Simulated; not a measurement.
# NbGa2 (built on the sites of a database entry of NbB2): phonons and vibrational spectra, part 2 of 3

Aim: the vibrations of NbGa2 (built on the sites of a database entry of NbB2), their spectra, and whether the structure is stable.

DFT PBE+D3(BJ), scalar-relativistic, plane waves, PAW.

So far. Step 4 (Relaxing to small forces for the phonons): The forces vanish by symmetry and the pressure is 0.000 GPa, within the tolerances set. The cell now holds 15.68 Å³/atom. The relaxed cell has a = 4.435, c = 2.761 Å (conventional setting).

The structure was built from a prototype and need not be the compound's stable phase.

## 5. Modes at Γ

The zone centre comes first: it holds the modes that light can see, as far as symmetry allows. No field response is asked, since the mesh shows no gap.

The input, input.yaml:

```yaml
crystal:
  lattice:
    - [4.4348098941, 0.0, 0.0]
    - [-2.2174049471, 3.8406580293, 0.0]
    - [0.0, 0.0, 2.7610517941]
  atoms:
    - { symbol: Nb, position: [0.0, 0.0, 0.0] }
    - { symbol: Ga, position: [0.3333333333, 0.6666666667, 0.5] }
    - { symbol: Ga, position: [0.6666666667, 0.3333333333, 0.5] }
kpoints:
  mp_grid: { grid: [12, 12, 16] }
hamiltonian:
  xc: pbe
  dispersion: d3bj
scf:
  occupations: { method: methfessel_paxton, width: 0.2 }
output:
  eigenvalues: true
phonons:
  method: dfpt
```

Started as:

```console
dft run input.yaml --threads 8 --pin off --max-ram 14336MiB --backend cpu --events-out ev --progress --plain --runs-dir out
```

Numbers of over 12 decimals in the logs are rounded to 6 here.

The program printed:

```text
zone centre: on kpoints.mp_grid the ground state, and the responses unless they are solved on pairs of k-points, stand on 387 of the mesh's 2304 k-points, reduced under 4 symmetry operations, with k and −k counted as one. Each operation leaves every solved displacement unchanged or reverses it
[...]
Crystal: 3 atoms, lattice volume = 47.028 Å³
Basis set: ecut = 420 eV, 939 PW (Γ), exchange–correlation on 60×60×40 points (8 copies of the dense FFT grid, shifted against one another)
Bands: 24, of which v1, the nominal top of the filled ones, is band 20 counted from 1 (19 counted from 0)
Symmetry: 24 space group operations
k-points: 387 of 2304 (irreducible under 4 space group operations, time reversal used)
[...]
SCF iter   1: F=—  HF=-12120.169184 eV  |F-HF|=—  |Δ(HF+E_count)|=         —  Δρ=8.68e-3  dr2=4.72e-2  ethr=1.77e-3  ⟨swp⟩=5.1  Hψ=36672  notcnv=0
[...]
SCF iter   8: F=-12120.155972 eV  HF=-12120.155972 eV  |F-HF|=0.00e0  |Δ(HF+E_count)|=  2.15e-10  S|Δr|=    0.00e0  Δρ=1.29e-7  dr2=3.32e-12  ethr=1.00e-12  ⟨swp⟩=4.3  Hψ=44278  notcnv=0
SCF 1 converged in 8 iterations: F = -12120.155972 eV  dr2 = 3.32e-12
[...]
DFPT response loops at Γ: preconditioner auto → Kerker (q_TF=auto, 2.644 Å⁻¹) (partly filled bands, converged f_vac=0.000); β = 1.00, the filter's whole step (`scf.mixing.beta` (0.50) is not read by the response loops under this deck's `scf.mixing.preconditioner`; to damp them name `kerker` or `kerker_dos`, under which they read `scf.mixing.beta`, and type it under 1.00, their step now; both keys bind the ground state too); Broyden in place of MSR1
SCF converged after 8 iterations
[...]
Free energy (F): -12120.155972 eV
[...]
Internal energy: -12120.159324 eV  (E = F + TS)
E sigma→0 (E₀):  -12120.156810 eV
Entropy (-TS):   0.003352 eV (1.117 meV/atom)
Fermi energy:    15.350584 eV
Step filling:    the computed levels leave a gap of 0.0000 eV = 0.0 smearing widths at the electron count; against every level under it full and every level over it empty, smearing changes F+E_penalty+E_count by +1.130 meV and its σ→0 estimate by +0.292 meV
[...]
--- Band table (eV; the first three rows and the last of 387) ---
  k-point 0: bands = [... 16 lower, 11.4003, 12.9188, 13.0190, 17.0636, 17.0636, 18.2252, 18.2252, 20.6496]
  k-point 1: bands = [... 16 lower, 11.4790, 13.0741, 13.0859, 16.6040, 16.6040, 18.6784, 18.6784, 20.5990]
  k-point 2: bands = [... 16 lower, 11.7132, 13.2880, 13.4979, 15.8397, 15.8397, 19.4414, 19.4414, 20.2036]
  k-point 386: bands = [... 16 lower, 11.7211, 12.7384, 13.4411, 16.2208, 16.5285, 16.9509, 18.3027, 18.4466]
--- Phonons (Γ-DFPT): 4 representative perturbations + reference, on 387 of 2304 k-points (Σ response iterations 12) ---
  k mesh reduced under 4 symmetry operations, with k and −k counted as one. Each operation leaves every solved displacement unchanged or reverses it
  ASR residual: 5.532e-5 → 0.000e0 eV/Å²; symmetrization residual: 6.029e-6 eV/Å²
  pairwise dispersion correction: d3bj (s6 = 1.0, s8 = 0.7875, a1 = 0.4289, a2_bohr = 4.4407), with the weights of each atom's references fixed at the reference crystal's, and the forces and stress that the weights' published response gives there kept as a pressure on the atom's counted neighbours (hamiltonian.dispersion)
  ASR residual per site (eV/Å²): 5.53e-5 2.41e-5 2.41e-5
  Γ frequencies (cm⁻¹): 0.00 0.00 0.00 83.13 133.72 164.52 164.52 226.07 226.07
  non-analytic LO–TO correction: not included (Born effective charges unavailable; polar crystals: no LO–TO splitting at Γ)
```

Elapsed: 54 s, on 8 threads of Arm Neoverse N1, shared host; peak memory 1.7 GiB; 6.3 min of CPU time.

The column dr2 measures how far the density is from self-consistency, as an energy; F and HF (Harris–Foulkes) agree once it is small.

This step gave:

```yaml
sum_rule_residual_before_enforcement: 5.53e-5 eV/Å²
point_group: 6/mmm
highest_optical_mode_at_the_zone_centre_no_lo_to_term: 226.1 cm⁻¹
lowest_optical_zone_centre_mode: 83.13 cm⁻¹
```

Patterns of degenerate modes are one choice out of their space. The modes at Γ (shares of kinetic energy by element, %):

| mode | frequency (cm⁻¹) | symmetry | Nb % | Ga % |
| --- | --- | --- | --- | --- |
| 1 | 0.0 | acoustic | 40 | 60 |
| 2 | 0.0 | acoustic | 40 | 60 |
| 3 | 0.0 | acoustic | 40 | 60 |
| 4 | 83.1 | B1g | 0 | 100 |
| 5 | 133.7 | A2u | 60 | 40 |
| 6 | 164.5 | E1u | 60 | 40 |
| 7 | 164.5 | E1u | 60 | 40 |
| 8 | 226.1 | E2g | 0 | 100 |
| 9 | 226.1 | E2g | 0 | 100 |

Displacements in mode 4 (83.1 cm⁻¹), the largest set to 1:
```
Nb1  0.00  0.00  0.00
Ga2  0.00  0.00 -1.00
Ga3  0.00  0.00  1.00
```

Displacements in mode 7 (164.5 cm⁻¹), the largest set to 1:
```
Nb1  0.00  1.00  0.00
Ga2  0.00 -0.67  0.00
Ga3  0.00 -0.67  0.00
```

Before it was imposed, the acoustic sum rule was missed by 5.5e-5 eV/Å². Small misses are needed for a sound result but don't prove that mesh and cutoff are converged. The lowest optical mode is real, 83.1 cm⁻¹.

## 6. Phonons on a q mesh

Stability and thermal properties need the whole zone. Linear response on a 3×3×4 q mesh gives force constants as far as a supercell of that size would.

Changes to input.yaml since step 5:

```diff
@@ -20 +20,9 @@
   method: dfpt
+  qmesh: [3, 3, 4]
+  temperatures: { t_max: 1000, t_step: 50 }
+  qpath:
+    path:
+      - [[0.0, 0.0, 0.0], [0.5, 0.0, 0.0], [0.33333333, 0.33333333, 0.0], [0.0, 0.0, 0.0], [0.0, 0.0, 0.5], [0.5, 0.0, 0.5], [0.33333333, 0.33333333, 0.5], [0.0, 0.0, 0.5]]
+      - [[0.5, 0.0, 0.5], [0.5, 0.0, 0.0]]
+      - [[0.33333333, 0.33333333, 0.5], [0.33333333, 0.33333333, 0.0]]
+    npoints: 10
```

The program printed:

```text
[...]
Crystal: 3 atoms, lattice volume = 47.028 Å³
Basis set: ecut = 420 eV, 939 PW (Γ), exchange–correlation on 60×60×40 points (8 copies of the dense FFT grid, shifted against one another)
Bands: 24, of which v1, the nominal top of the filled ones, is band 20 counted from 1 (19 counted from 0)
Symmetry: 24 space group operations
k-points: 171 of 2304
[...]
SCF iter   1: F=—  HF=-12120.169180 eV  |F-HF|=—  |Δ(HF+E_count)|=         —  Δρ=8.68e-3  dr2=4.72e-2  ethr=1.77e-3  ⟨swp⟩=5.0  Hψ=16256  notcnv=0
[...]
SCF iter   8: F=-12120.155972 eV  HF=-12120.155972 eV  |F-HF|=0.00e0  |Δ(HF+E_count)|=  1.36e-10  S|Δr|=    0.00e0  Δρ=1.25e-7  dr2=2.88e-12  ethr=1.00e-12  ⟨swp⟩=4.4  Hψ=19121  notcnv=0
SCF 1 converged in 8 iterations: F = -12120.155972 eV  dr2 = 2.88e-12
[...]
phonons: the bands overlap, so this run is a metal and interpolates without the dipole-dipole term. If the crystal is really an insulator or semiconductor, its LO-TO splitting is missing
NSCF: frozen V_eff on 171 k-points
[...]
DFPT response loops at q = (0, 0, 0) (fractional): preconditioner auto → Kerker (q_TF=auto, 2.644 Å⁻¹) (partly filled bands, converged f_vac=0.000); β = 1.00, the filter's whole step (`scf.mixing.beta` (0.50) is not read by the response loops under this deck's `scf.mixing.preconditioner`; to damp them name `kerker` or `kerker_dos`, under which they read `scf.mixing.beta`, and type it under 1.00, their step now; both keys bind the ground state too); Broyden in place of MSR1
[...]
SCF converged after 8 iterations
[...]
Free energy (F): -12120.155972 eV
[...]
Internal energy: -12120.159324 eV  (E = F + TS)
E sigma→0 (E₀):  -12120.156810 eV
Entropy (-TS):   0.003352 eV (1.117 meV/atom)
Fermi energy:    15.350584 eV
[...]
--- Band table (eV; the first three rows and the last of 171) ---
  k-point 0: bands = [... 16 lower, 11.4003, 12.9188, 13.0190, 17.0636, 17.0636, 18.2252, 18.2252, 20.6496]
  k-point 1: bands = [... 16 lower, 11.4790, 13.0741, 13.0859, 16.6040, 16.6040, 18.6784, 18.6784, 20.5990]
  k-point 2: bands = [... 16 lower, 11.7132, 13.2880, 13.4979, 15.8397, 15.8397, 19.4414, 19.4414, 20.2036]
  k-point 170: bands = [... 16 lower, 12.3595, 12.3595, 13.9147, 16.1686, 16.9237, 16.9237, 17.4695, 17.4695]
--- Phonons (Γ-DFPT): 4 representative perturbations + reference (Σ response iterations 12) ---
  ASR residual: 3.895e-5 → 0.000e0 eV/Å²; symmetrization residual: 6.253e-6 eV/Å²
[...]
ASR residual per site (eV/Å²): 3.90e-5 2.48e-5 2.48e-5
  Γ frequencies (cm⁻¹): 0.00 0.00 0.00 83.13 133.72 164.52 164.52 226.07 226.07
--- Phonons (arbitrary-q DFPT): 9 irreducible q on the 3×3×4 mesh ---
  q = [0.0000, 0.0000, 0.0000] (star 1, of the zone-centre solve; hermiticity 1.58e-6, symmetrization 2.64e-10): 0.00 0.00 0.00 83.13 133.72 164.52 164.52 226.07 226.07
  q = [0.0000, 0.0000, 0.2500] (star 2, 4 solved perturbations in 1984 linear systems a pass and spin channel, the states on 688 of 2304 k-point pairs; hermiticity 9.07e-7, symmetrization 8.14e-10): 93.53 93.53 112.44 143.98 164.91 164.91 202.40 218.43 218.43
[...]
q = [0.0000, 0.3333, 0.0000] (star 6, 6 solved perturbations on 702 of 2304 k-point pairs; hermiticity 1.77e-6, symmetrization 2.49e-10): 43.49 75.47 87.01 118.83 127.73 137.83 139.77 224.28 243.62
[...]
sum rule: each row above includes the acoustic sum rule's correction from the zone centre's row sums; it moved no ω² by more than (0.34 cm⁻¹)²
  mesh force constants: q→R imaginary residual 0.00e0; ASR residual 3.895e-5 → 0.000e0 eV/Å²; symmetrization residual 1.776e-14 eV/Å²
  interpolated dispersion: 93 rows × 9 modes
  density of states and harmonic sums: on the 18×18×24 q-mesh, interpolated from the force constants of a 3×3×4 supercell (no non-analytic term)
  largest difference from the sums on the solved wave vectors: F 2.01e-2 eV, S 2.73e-5 and C_V 7.15e-6 eV/K
  zero-point energy: 0.087276 eV/cell   skipped modes (ω ≤ 0): 3   left out of the sums: 4.29e-5 of the cell's modes: C_V's classical limit lies that fraction below 3 k_B per atom; for a crystal, a wire or a layer, F and S can be off by more, and a phonons.interpolated_qmesh denser along its periods is the remedy for the sampling
```

Wall time 14 min (8 threads); peak memory 3.7 GiB; 1.8 h of CPU time.

This step gave:

| Property | Result |
| --- | --- |
| sum-rule residual before enforcement | 3.90e-5 eV/Å² |
| lowest frequency on the path | 0 cm⁻¹ |
| highest frequency on the path or at a solved wavevector | 270.6 cm⁻¹ |
| mean frequency | 156.4 cm⁻¹ |
| Debye temperature (second moment) | 309 K |
| logarithmic mean frequency | 145.2 cm⁻¹ |
| lowest mode on the q mesh (acoustic modes at Γ apart) | 43.49 cm⁻¹ |
| zero-point energy per atom | 29.09 meV |
| heat capacity at 300 K | 23.68 J/(mol atoms K) |
| vibrational entropy at 300 K | 34.62 J/(mol atoms K) |

Frequencies (cm⁻¹) solved at each irreducible wavevector; negative means imaginary. Frequencies by wavevector, by row:

| q in reciprocal lattice units | star | mode 1 | mode 2 | mode 3 | mode 4 | mode 5 | mode 6 | mode 7 | mode 8 | mode 9 |
| --- | --- | --- | --- | --- | --- | --- | --- | --- | --- | --- |
| 0 0 0 | 1 | 0 | 0 | 0 | 83.1 | 133.7 | 164.5 | 164.5 | 226.1 | 226.1 |
| 0 0 0.25 | 2 | 93.5 | 93.5 | 112.4 | 144 | 164.9 | 164.9 | 202.4 | 218.4 | 218.4 |
| 0 0 -0.5 | 1 | 130.6 | 130.6 | 142.7 | 186.6 | 189.3 | 189.3 | 221.4 | 221.4 | 222 |
| 0 0.3333 0 | 6 | 43.5 | 75.5 | 87 | 118.8 | 127.7 | 137.8 | 139.8 | 224.3 | 243.6 |
| 0 0.3333 0.25 | 12 | 86.8 | 89.3 | 120.9 | 131.8 | 144.4 | 179.1 | 196.6 | 225.6 | 236.3 |
| 0 0.3333 -0.5 | 6 | 102.7 | 112.1 | 145.1 | 159.4 | 160.5 | 204.7 | 225.9 | 231.5 | 250.4 |
| 0.3333 0.3333 0 | 2 | 70.3 | 89.1 | 89.1 | 129.2 | 129.2 | 135.6 | 204.7 | 204.7 | 229.6 |
| 0.3333 0.3333 0.25 | 4 | 93.1 | 95.9 | 95.9 | 156.5 | 156.5 | 191.6 | 202.7 | 202.7 | 238.8 |
| 0.3333 0.3333 -0.5 | 2 | 94 | 94 | 106.6 | 184.2 | 184.2 | 206.5 | 213.2 | 213.2 | 270.6 |

Interpolated from a 3×3×4 q mesh. Phonon branches along the path, in cm⁻¹:

```csv
point,branch 1,branch 2,branch 3,branch 4,branch 5,branch 6,branch 7,branch 8,branch 9
Γ,0,0,0,83,134,164,164,226,226
halfway,29,64,85,101,132,137,143,228,239
M,62,81,93,105,130,138,167,213,247
halfway,84,85,92,96,136,137,181,212,240
K,70,89,89,129,129,136,205,205,230
halfway,48,71,85,111,122,137,147,229,239
Γ,0,0,0,83,134,164,164,226,226
halfway,94,94,112,144,165,165,202,218,218
A,131,131,143,186,189,189,221,221,222
halfway,118,125,136,155,170,213,220,228,242
L,78,106,151,162,164,189,231,234,258
halfway,82,107,121,168,190,191,220,226,266
H,94,94,107,184,184,206,213,213,271
halfway,115,120,138,140,180,215,220,221,250
A,131,131,143,186,189,189,221,221,222
jump to L,78,106,151,162,164,189,231,234,258
halfway,91,94,104,136,149,185,192,226,240
M,62,81,93,105,130,138,167,213,247
jump to H,94,94,107,184,184,206,213,213,271
halfway,93,96,96,156,156,192,203,203,239
K,70,89,89,129,129,136,205,205,230
```

The phonon branches as a text plot (rows in cm⁻¹):

```
    265 |                              *****             **
    254 |                            **     **   **        *
    242 |   *****   ***             *              ******   *
    231 |****    *** ****         *******     ** ** *        ****
    220 |    **    **    ************   ********* ** **
    209 |      ****          *    * *    **** **       ****** ***
    197 |        *               *   *    **        *      ***
    186 |       *           *  ****   ****  **********   **
    175 |      *   *       *  ** * *   * **          ***   * *
    163 |*    *     *   ******      *****  *   * **   * *   * *
    152 | ** *       ***  *       *****     * *  * **  *       *
    141 |  ************  *     ******  *     **** * *** *    *  *
    130 |**  *** **** ***     ******        * ***  * * **     ***
    118 |   *    *   *      ***    **   *    **
    107 |    **    ***      **      *********    ***********
     96 |     ***     *    *              **        *************
     85 |******************          *  ***       ** *  *    **
     73 |   *  * *****    * *         **         *    *        **
     62 | *   *       *    *                           **
     51 |  * *       * *
     39 | * *            **
     28 |             ***
     17 |***           ***
      6 |*              *
         Γ    M   K     Γ       A     L   H    A|L     M|H      K
```

Tetrahedra on a 18×18×24 mesh, mean over bins of 5 cm-1. Interpolated from a 3×3×4 q mesh. The phonon density of states by wavenumber; read off at these points:

```
wavenumber (cm⁻¹)  phonon density of states (1/cm⁻¹/cell)
                2                                  2.0e-5
                8                                  1.8e-4
               18                                 0.00113
               22                                 0.00165
               32                                 0.00305
               38                                  0.0038
               48                                 0.00598
               52                                 0.00735
               62                                  0.0121
               68                                  0.0144
               78                                  0.0273
               82                                  0.0440
               88                                  0.0781
               92                                  0.0721
               98                                  0.0526
              102                                  0.0562
              108                                  0.0708
              112                                  0.0472
              118                                  0.0393
              128                                  0.0348
              132                                  0.0438
              142                                  0.0752
              148                                  0.0760
              158                                  0.0487
              162                                  0.0435
              172                                  0.0323
              178                                  0.0299
              182                                  0.0265
              192                                  0.0348
              198                                  0.0305
              208                                  0.0317
              212                                  0.0478
              222                                  0.0981
              228                                  0.0649
              238                                  0.0616
              242                                  0.0401
              252                                  0.0126
              258                                  0.0112
              268                                 0.00354
              272                                  4.0e-5
```

(Continued in part 3 of 3.)

[Logs are printed without paths, hosts, clocks, repeated set-up lines and the standing remarks that a program may print on its own settings, such as how far it seeks lower states.]

[Hosts, paths, dates, database ids (printed as entryN), source tags and the programs' standing remarks are cut or masked in the printed files.]
